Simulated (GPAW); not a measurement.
# Work function of 1T-SrClBr monolayer at several levels

How far do functional and basis move the work function of 1T-SrClBr monolayer? Where a layer proves gapped, the work function hangs on where the smearing puts the Fermi level, and the band edges take its place.

Calculated with GPAW 26.7.0; GPAW, PAW setups; layer in a repeated cell with vacuum, relaxation of atoms and in-plane cell, in the first sound run; inputs show where later runs differ.

**1. The starting structure**

The cell holds 3 atoms: 1 Br, 1 Sr and 1 Cl. Its edges and angles: a = 4.133 Å, b = 4.133 Å, c = 17.570 Å, α = 90.0°, β = 90.0°, γ = 120.0°. Vacuum lies along c.

**2. Relaxation**

Forces are removed first; all later runs use this geometry.

run.py reads:

```python
import json
import numpy as np
from ase import Atoms
from ase.filters import FrechetCellFilter
from ase.optimize import BFGS
from gpaw import GPAW, PW

slab = Atoms(
    ['Br', 'Sr', 'Cl'],
    positions=[
        [2.06658, 1.19314, 7.00000],
        [0.00000, 0.00000, 8.93543],
        [-0.00000, 2.38628, 10.57012]],
    cell=[[4.13316, 0.0, 0.0], [-2.06658, 3.57943, 0.0], [0.0, 0.0, 17.5701]],
    pbc=[True, True, True])

slab.calc = GPAW(mode=PW(600), xc='PBE', kpts={'size': (9, 9, 1), 'gamma': True},
                 occupations={'name': 'fermi-dirac', 'width': 0.05}, nbands='160%',
                 convergence={'density': 1e-05}, maxiter=200,
                 symmetry={'tolerance': 1e-3}, txt='slab.txt')
result = {}
# The in-plane cell is free; stress needs a cell that repeats along all three vectors
path = []
opt = BFGS(FrechetCellFilter(slab, mask=[1, 1, 0, 0, 0, 1]), maxstep=0.2)
opt.attach(lambda: path.append((slab.get_potential_energy(), slab.positions.tolist(), slab.get_forces().tolist())))
result['relaxed'] = bool(opt.run(fmax=0.02, steps=45))
result['path'] = path
result['cell'] = slab.cell.tolist()
print('in-plane lattice', slab.cell.cellpar().round(4)[[0, 1, 5]])
energy = slab.get_potential_energy()
fermi = slab.calc.get_fermi_level()
v = slab.calc.get_electrostatic_potential().mean((0, 1)) - fermi
n = slab.calc.get_pseudo_density().mean((0, 1))
L = slab.cell[2, 2]
z = np.arange(len(v)) * L / len(v)
low, high = slab.positions[:, 2].min(), slab.positions[:, 2].max()
below, above = np.interp([low - 4.8, high + 4.8], z, v)
slopes = [np.interp(x, z, np.gradient(v, z)) for x in (low - 4.8, high + 4.8)]
eps = np.array([[slab.calc.get_eigenvalues(k, s) for k in range(len(slab.calc.get_ibz_k_points()))]
                for s in range(slab.calc.get_number_of_spins())]) - fermi
top, bottom = eps[eps < 0].max(), eps[eps > 0].min()
dipole = slab.get_dipole_moment()[2]
print(f'energy {energy:.4f} eV, Fermi level {fermi:.4f} eV, dipole {dipole:.5f} e A')
print(f'potential 4.8 A off the faces, from the Fermi level: lower {below:.4f} eV, upper {above:.4f} eV')
print(f'slope of the potential there: lower {slopes[0]:.5f}, upper {slopes[1]:.5f} eV/A')
print(f'nearest levels on the mesh: {top:.4f} and {bottom:.4f} eV')
print('magnetic moment', round(slab.get_magnetic_moment(), 3))
result.update(energy=energy, fermi=fermi, dipole=dipole, below=below, above=above, slopes=slopes, edges=[top, bottom],
              z=z.tolist(), v=v.tolist(), n=n.tolist(), positions=slab.positions.tolist(),
              forces=slab.get_forces(apply_constraint=False).tolist(), moments=slab.get_magnetic_moments().tolist())
json.dump(result, open('result.json', 'w'))
```

Command:

```sh
$ OMP_NUM_THREADS=1 OPENBLAS_NUM_THREADS=1 python run.py
```

Log:

```text
Step          Energy          fmax
BFGS:    0      -11.707989        0.594323
BFGS:    1      -11.723055        0.563430
BFGS:    2      -11.893993        0.565772
BFGS:    3      -11.909383        0.563996
BFGS:    4      -11.927449        0.499828
BFGS:    5      -11.948152        0.353922
BFGS:    6      -11.965848        0.183938
BFGS:    7      -11.970512        0.105863
BFGS:    8      -11.971120        0.098335
BFGS:    9      -11.971619        0.076865
BFGS:   10      -11.972100        0.042554
BFGS:   11      -11.972484        0.009363
in-plane lattice [  4.5169   4.5169 120.    ]
energy -11.9725 eV, Fermi level -2.5126 eV, dipole 0.05355 e A
potential 4.8 A off the faces, from the Fermi level: lower 5.2473 eV, upper 5.0917 eV
slope of the potential there: lower 0.03119, upper 0.03123 eV/A
nearest levels on the mesh: -2.4806 and 2.8323 eV
magnetic moment 0.0
```

Elapsed: 12 min, on 1 thread of Intel Xeon Platinum 8259CL at 2.50GHz (Skylake/Cascade Lake), shared host; peak memory 0.48 GiB.

This step gave:

```
dipole along the normal                    : 0.05355 e·Å
levels nearest the Fermi level on the mesh : -2.481, 2.832 eV from the Fermi level
```

The electrostatic potential energy of an electron (without an applied field's), less the Fermi level, planar mean by z:

z (Å), electrostatic potential energy of an electron (without an applied field's), less the Fermi level, planar mean (eV) and a bar from the least value:
```
        0       5.17 ##############################
        1       5.20 ##############################
        2       5.23 ##############################
        3       5.26 ##############################
        4       5.29 ##############################
        5       5.30 ##############################
        6       4.79 #############################
        7      -4.33 ###########
        8      -2.17 ###############
        9      -9.82 
       10      -6.19 #######
       11       2.37 ########################
       12       4.89 #############################
       13       5.02 #############################
       14       5.06 ##############################
       15       5.09 ##############################
       16       5.12 ##############################
       17       5.15 ##############################
```

The pseudo valence density, planar mean by z:

```csv
z (Å),"pseudo valence density, planar mean (e/Å³)"
3.5,1.2e-5
4.0,5.8e-5
4.5,2.8e-4
5.0,0.00136
5.5,0.00656
6.0,0.0313
6.5,0.128
7.0,0.234
7.5,0.244
8.0,0.239
8.5,0.316
9.0,0.448
9.5,0.314
10.0,0.312
10.5,0.273
11.0,0.141
11.5,0.0313
12.0,0.00598
12.5,0.00116
13.0,2.3e-4
13.5,4.7e-5
14.0,9.6e-6
```

The relaxation lowered the energy of the cell by 0.264 eV (energies extrapolated to zero smearing; the optimiser's log prints free energies). The largest force left on a free atom is 0.0094 eV/Å.

**3. Plane waves, PBE**

The work function is the vacuum plateau of the electrostatic potential less the Fermi level; a dipole layer lets the two faces have plateaus of their own.

This step: GPAW, PAW setups; slab in vacuum (GPAW 26.7.0).

The cell differs from the one that the last finished run ended in (c 17.570 → 16.985 Å).

run.py: that of step 2 with these lines changed.

```diff
@@ -3,4 +3,2 @@
 from ase import Atoms
-from ase.filters import FrechetCellFilter
-from ase.optimize import BFGS
 from gpaw import GPAW, PW
@@ -10,21 +8,14 @@
     positions=[
-        [2.06658, 1.19314, 7.00000],
-        [0.00000, 0.00000, 8.93543],
-        [-0.00000, 2.38628, 10.57012]],
-    cell=[[4.13316, 0.0, 0.0], [-2.06658, 3.57943, 0.0], [0.0, 0.0, 17.5701]],
-    pbc=[True, True, True])
+        [2.25845, 1.30392, 7.00000],
+        [0.00000, -0.00000, 8.62728],
+        [0.00000, 2.60783, 9.98532]],
+    cell=[[4.51691, -0.0, 0.0], [-2.25845, 3.91176, 0.0], [0.0, 0.0, 16.9853]],
+    pbc=[True, True, False])
 
-slab.calc = GPAW(mode=PW(600), xc='PBE', kpts={'size': (9, 9, 1), 'gamma': True},
+slab.calc = GPAW(mode=PW(400), xc='PBE', kpts={'size': (9, 9, 1), 'gamma': True},
                  occupations={'name': 'fermi-dirac', 'width': 0.05}, nbands='160%',
                  convergence={'density': 1e-05}, maxiter=200,
+                 poissonsolver={'dipolelayer': 'xy'},
                  symmetry={'tolerance': 1e-3}, txt='slab.txt')
 result = {}
-# The in-plane cell is free; stress needs a cell that repeats along all three vectors
-path = []
-opt = BFGS(FrechetCellFilter(slab, mask=[1, 1, 0, 0, 0, 1]), maxstep=0.2)
-opt.attach(lambda: path.append((slab.get_potential_energy(), slab.positions.tolist(), slab.get_forces().tolist())))
-result['relaxed'] = bool(opt.run(fmax=0.02, steps=45))
-result['path'] = path
-result['cell'] = slab.cell.tolist()
-print('in-plane lattice', slab.cell.cellpar().round(4)[[0, 1, 5]])
 energy = slab.get_potential_energy()
```

Log:

```text
energy -11.9235 eV, Fermi level -2.3646 eV, dipole 0.04204 e A
potential 4.8 A off the faces, from the Fermi level: lower 5.3275 eV, upper 4.8970 eV
slope of the potential there: lower -0.00003, upper 0.00002 eV/A
nearest levels on the mesh: -2.5260 and 2.7743 eV
magnetic moment 0.0
```

Elapsed: 47 s, on 1 thread; peak memory 0.22 GiB.

This step gave:

```
dipole along the normal                    : 0.04204 e·Å
levels nearest the Fermi level on the mesh : -2.526, 2.774 eV from the Fermi level
upper work function                        : 4.897 eV
lower work function                        : 5.328 eV
upper ionisation energy                    : 7.423 eV
```

The electrostatic potential energy of an electron (without an applied field's), less the Fermi level, planar mean by z:

```csv
z (Å),"electrostatic potential energy of an electron (without an applied field's), less the Fermi level, planar mean (eV)"
0.0,5.11
0.5,5.33
1.0,5.33
1.5,5.33
2.0,5.33
2.5,5.33
3.0,5.33
3.5,5.33
4.0,5.32
4.5,5.31
5.0,5.27
5.5,5.03
6.0,3.89
6.5,-0.887
7.0,-7.79
7.5,-3.47
8.0,-3.37
8.5,-9.53
9.0,-6.83
9.5,-4.18
10.0,-8.49
10.5,0.00737
11.0,3.89
11.5,4.70
12.0,4.86
12.5,4.89
13.0,4.90
13.5,4.90
14.0,4.90
14.5,4.90
15.0,4.90
15.5,4.90
16.0,4.90
16.5,4.90
```

The pseudo valence density, planar mean by z:

```csv
z (Å),"pseudo valence density, planar mean (e/Å³)"
3,6.5e-6
4,1.4e-4
5,0.00350
6,0.0772
7,0.225
8,0.258
9,0.364
10,0.267
11,0.0599
12,0.00235
13,9.2e-5
14,4.1e-6
```

The layer is gapped, so the Fermi level lies somewhere inside the gap, set by smearing and numerics, and these work functions are no property of the material; the band edges below the vacuum level are. The potential is flat to 3.4e-5 eV/Å where it is read, so the vacuum is wide enough.

**4. Self-consistent run: xc = "LDA"**

The same geometry under LDA, to see how far the functional moves the levels against the vacuum.

run.py: that of step 3 with these lines changed.

```diff
@@ -14,3 +14,3 @@
 
-slab.calc = GPAW(mode=PW(400), xc='PBE', kpts={'size': (9, 9, 1), 'gamma': True},
+slab.calc = GPAW(mode=PW(400), xc='LDA', kpts={'size': (9, 9, 1), 'gamma': True},
                  occupations={'name': 'fermi-dirac', 'width': 0.05}, nbands='160%',
```

Log:

```text
energy -12.9198 eV, Fermi level -2.6367 eV, dipole 0.04079 e A
potential 4.8 A off the faces, from the Fermi level: lower 5.5756 eV, upper 5.1579 eV
slope of the potential there: lower -0.00003, upper 0.00002 eV/A
nearest levels on the mesh: -2.4656 and 2.5488 eV
magnetic moment 0.0
```

The job ended after 45 s (1 thread; peak memory 0.21 GiB).

This step gave:

| Property | Result |
| --- | --- |
| dipole along the normal | 0.04079 e·Å |
| levels nearest the Fermi level on the mesh | -2.466, 2.549 eV from the Fermi level |
| upper work function | 5.158 eV |
| lower work function | 5.576 eV |
| upper ionisation energy | 7.623 eV |

The electrostatic potential energy of an electron (without an applied field's), less the Fermi level, planar mean by z:

```csv
z (Å),"electrostatic potential energy of an electron (without an applied field's), less the Fermi level, planar mean (eV)"
0.0,5.37
0.5,5.58
1.0,5.58
1.5,5.58
2.0,5.58
2.5,5.58
3.0,5.58
3.5,5.58
4.0,5.57
4.5,5.56
5.0,5.52
5.5,5.29
6.0,4.15
6.5,-0.609
7.0,-7.47
7.5,-3.14
8.0,-3.02
8.5,-9.16
9.0,-6.48
9.5,-3.86
10.0,-8.20
10.5,0.266
11.0,4.15
11.5,4.96
12.0,5.12
12.5,5.15
13.0,5.16
13.5,5.16
14.0,5.16
14.5,5.16
15.0,5.16
15.5,5.16
16.0,5.16
16.5,5.16
```

The pseudo valence density, planar mean by z:

```csv
z (Å),"pseudo valence density, planar mean (e/Å³)"
0.00,5.3e-7
0.42,5.3e-7
0.85,5.2e-7
1.27,5.2e-7
1.91,0
2.34,0
2.76,2.1e-6
3.18,9.3e-6
3.61,3.7e-5
4.03,1.5e-4
4.46,5.8e-4
4.88,0.00227
5.52,0.0173
5.94,0.0636
6.37,0.179
6.79,0.233
7.22,0.247
7.64,0.242
8.07,0.269
8.70,0.454
9.13,0.324
9.55,0.316
9.98,0.267
10.40,0.248
10.83,0.0976
11.25,0.0258
11.89,0.00318
12.31,7.9e-4
12.74,2.0e-4
13.16,5.0e-5
13.59,1.3e-5
14.01,3.6e-6
14.44,1.4e-6
14.86,7.8e-7
15.50,-5.0e-7
15.92,-5.2e-7
16.35,-5.2e-7
16.77,-5.1e-7
```

Force by atom:

```csv
atom,x (eV/Å),y (eV/Å),z (eV/Å),size
Br1,0.000,0.000,0.392,0.392
Sr2,0.000,0.000,-0.049,0.049
Cl3,0.000,0.000,-0.343,0.343
```

The highest filled level lies 2.47 eV under the Fermi level, so the ionisation energy from the upper face is 5.158 + 2.47 = 7.623 eV, against 7.423 eV in the base run.

**5. OptPBE vdW: xc = "optPBE-vdW"**

The same geometry under optPBE-vdW, to see how far the functional moves the levels against the vacuum (the van der Waals functionals take revPBE setups).

run.py: that of step 4 with these lines changed.

```diff
@@ -14,3 +14,3 @@
 
-slab.calc = GPAW(mode=PW(400), xc='LDA', kpts={'size': (9, 9, 1), 'gamma': True},
+slab.calc = GPAW(mode=PW(400), xc='optPBE-vdW', kpts={'size': (9, 9, 1), 'gamma': True},
                  occupations={'name': 'fermi-dirac', 'width': 0.05}, nbands='160%',
```

Log:

```text
energy -42.4439 eV, Fermi level -2.3904 eV, dipole 0.04339 e A
potential 4.8 A off the faces, from the Fermi level: lower 5.4001 eV, upper 4.9558 eV
slope of the potential there: lower -0.00004, upper 0.00003 eV/A
nearest levels on the mesh: -2.6398 and 2.5221 eV
magnetic moment 0.0
```

The job ended after 67 s (1 thread; peak memory 0.4 GiB).

Numbers from this step:

```
dipole along the normal                    : 0.04339 e·Å
levels nearest the Fermi level on the mesh : -2.640, 2.522 eV from the Fermi level
upper work function                        : 4.956 eV
lower work function                        : 5.400 eV
upper ionisation energy                    : 7.596 eV
```

Electrostatic potential energy of an electron (without an applied field's), less the Fermi level, planar mean against z:

z (Å), electrostatic potential energy of an electron (without an applied field's), less the Fermi level, planar mean (eV) and a bar from the least value:
```
        0        5.2 ##############################
        1        5.4 ##############################
        2        5.4 ##############################
        3        5.4 ##############################
        4        5.4 ##############################
        5        5.3 ##############################
        6        3.9 ###########################
        7       -7.8 ##
        8       -3.5 ###########
        9       -6.9 ###
       10       -8.5 
       11        3.9 ###########################
       12        4.9 #############################
       13        5.0 #############################
       14        5.0 #############################
       15        5.0 #############################
       16        5.0 #############################
```

The highest filled level lies 2.64 eV under the Fermi level, so the ionisation energy from the upper face is 4.956 + 2.64 = 7.596 eV, against 7.423 eV in the base run.

**6. Self-consistent run: xc = "vdW-DF2"**

The same geometry under vdW-DF2, to see how far the functional moves the levels against the vacuum (the van der Waals functionals take revPBE setups).

run.py: that of step 5 with these lines changed.

```diff
@@ -14,3 +14,3 @@
 
-slab.calc = GPAW(mode=PW(400), xc='optPBE-vdW', kpts={'size': (9, 9, 1), 'gamma': True},
+slab.calc = GPAW(mode=PW(400), xc='vdW-DF2', kpts={'size': (9, 9, 1), 'gamma': True},
                  occupations={'name': 'fermi-dirac', 'width': 0.05}, nbands='160%',
```

Log:

```text
energy -184.6373 eV, Fermi level -2.4004 eV, dipole 0.04305 e A
potential 4.8 A off the faces, from the Fermi level: lower 5.4378 eV, upper 4.9969 eV
slope of the potential there: lower -0.00009, upper 0.00007 eV/A
nearest levels on the mesh: -2.7134 and 1.7141 eV
magnetic moment 0.0
```

The job ended after 70 s (1 thread; peak memory 0.4 GiB).

Numbers from this step:

```yaml
dipole_along_the_normal: 0.04305 e·Å
levels_nearest_the_fermi_level_on_the_mesh: -2.713, 1.714 eV from the Fermi level
upper_work_function: 4.997 eV
lower_work_function: 5.438 eV
upper_ionisation_energy: 7.710 eV
```

Electrostatic potential energy of an electron (without an applied field's), less the Fermi level, planar mean against z:

```csv
z (Å),"electrostatic potential energy of an electron (without an applied field's), less the Fermi level, planar mean (eV)"
0.0,5.22
0.5,5.44
1.0,5.44
1.5,5.44
2.0,5.44
2.5,5.44
3.0,5.44
3.5,5.44
4.0,5.43
4.5,5.42
5.0,5.37
5.5,5.11
6.0,3.91
6.5,-0.928
7.0,-7.89
7.5,-3.63
8.0,-3.59
8.5,-9.77
9.0,-7.05
9.5,-4.31
10.0,-8.54
10.5,0.00224
11.0,3.93
11.5,4.78
12.0,4.95
12.5,4.99
13.0,4.99
13.5,5.00
14.0,5.00
14.5,5.00
15.0,5.00
15.5,5.00
16.0,5.00
16.5,5.00
```

The highest filled level lies 2.71 eV under the Fermi level, so the ionisation energy from the upper face is 4.997 + 2.71 = 7.710 eV, against 7.423 eV in the base run. The gap on the mesh falls from 5.30 to 4.43 eV, more than a change of this kind should bring; an empty state of the vacuum under the conduction band is the likely cause.

**7. Self-consistent run: xc = "revPBE"**

The same geometry under revPBE, to see how far the functional moves the levels against the vacuum.

run.py: that of step 6 with these lines changed.

```diff
@@ -14,3 +14,3 @@
 
-slab.calc = GPAW(mode=PW(400), xc='vdW-DF2', kpts={'size': (9, 9, 1), 'gamma': True},
+slab.calc = GPAW(mode=PW(400), xc='revPBE', kpts={'size': (9, 9, 1), 'gamma': True},
                  occupations={'name': 'fermi-dirac', 'width': 0.05}, nbands='160%',
```

Log:

```text
energy -11.4085 eV, Fermi level -2.2640 eV, dipole 0.04327 e A
potential 4.8 A off the faces, from the Fermi level: lower 5.2359 eV, upper 4.7927 eV
slope of the potential there: lower -0.00004, upper 0.00002 eV/A
nearest levels on the mesh: -2.5486 and 2.9384 eV
magnetic moment 0.0
```

It took 52 s on 1 thread; peak memory 0.22 GiB.

Numbers from this step:

```
dipole along the normal                    : 0.04327 e·Å
levels nearest the Fermi level on the mesh : -2.549, 2.938 eV from the Fermi level
upper work function                        : 4.793 eV
lower work function                        : 5.236 eV
upper ionisation energy                    : 7.341 eV
```

The electrostatic potential energy of an electron (without an applied field's), less the Fermi level, planar mean by z:

```csv
z (Å),"electrostatic potential energy of an electron (without an applied field's), less the Fermi level, planar mean (eV)"
0.0,5.01
0.5,5.24
1.0,5.24
1.5,5.24
2.0,5.24
2.5,5.24
3.0,5.24
3.5,5.24
4.0,5.23
4.5,5.22
5.0,5.17
5.5,4.94
6.0,3.81
6.5,-0.974
7.0,-7.89
7.5,-3.58
8.0,-3.48
8.5,-9.66
9.0,-6.96
9.5,-4.29
10.0,-8.60
10.5,-0.0908
11.0,3.79
11.5,4.60
12.0,4.75
12.5,4.78
13.0,4.79
13.5,4.79
14.0,4.79
14.5,4.79
15.0,4.79
15.5,4.79
16.0,4.79
16.5,4.79
```

The highest filled level lies 2.55 eV under the Fermi level, so the ionisation energy from the upper face is 4.793 + 2.55 = 7.341 eV, against 7.423 eV in the base run.

**8. Self-consistent run: xc = "RPBE"**

The same geometry under RPBE, to see how far the functional moves the levels against the vacuum.

run.py: that of step 7 with these lines changed.

```diff
@@ -14,3 +14,3 @@
 
-slab.calc = GPAW(mode=PW(400), xc='revPBE', kpts={'size': (9, 9, 1), 'gamma': True},
+slab.calc = GPAW(mode=PW(400), xc='RPBE', kpts={'size': (9, 9, 1), 'gamma': True},
                  occupations={'name': 'fermi-dirac', 'width': 0.05}, nbands='160%',
```

Log:

```text
energy -11.3870 eV, Fermi level -2.2433 eV, dipole 0.04335 e A
potential 4.8 A off the faces, from the Fermi level: lower 5.2261 eV, upper 4.7822 eV
slope of the potential there: lower -0.00004, upper 0.00002 eV/A
nearest levels on the mesh: -2.5687 and 2.8877 eV
magnetic moment 0.0
```

It took 43 s on 1 thread; peak memory 0.22 GiB.

This step gave:

| Property | Result |
| --- | --- |
| dipole along the normal | 0.04335 e·Å |
| levels nearest the Fermi level on the mesh | -2.569, 2.888 eV from the Fermi level |
| upper work function | 4.782 eV |
| lower work function | 5.226 eV |
| upper ionisation energy | 7.351 eV |

The highest filled level lies 2.57 eV under the Fermi level, so the ionisation energy from the upper face is 4.782 + 2.57 = 7.351 eV, against 7.423 eV in the base run.

[end of part 1 of 2]

[Logs are printed without paths, hosts, clocks, repeated set-up lines and the standing remarks that a program may print on its own settings, such as how far it seeks lower states.]

[Hosts, paths, dates, database ids (printed as entryN), source tags and the programs' standing remarks are cut or masked in the printed files.]
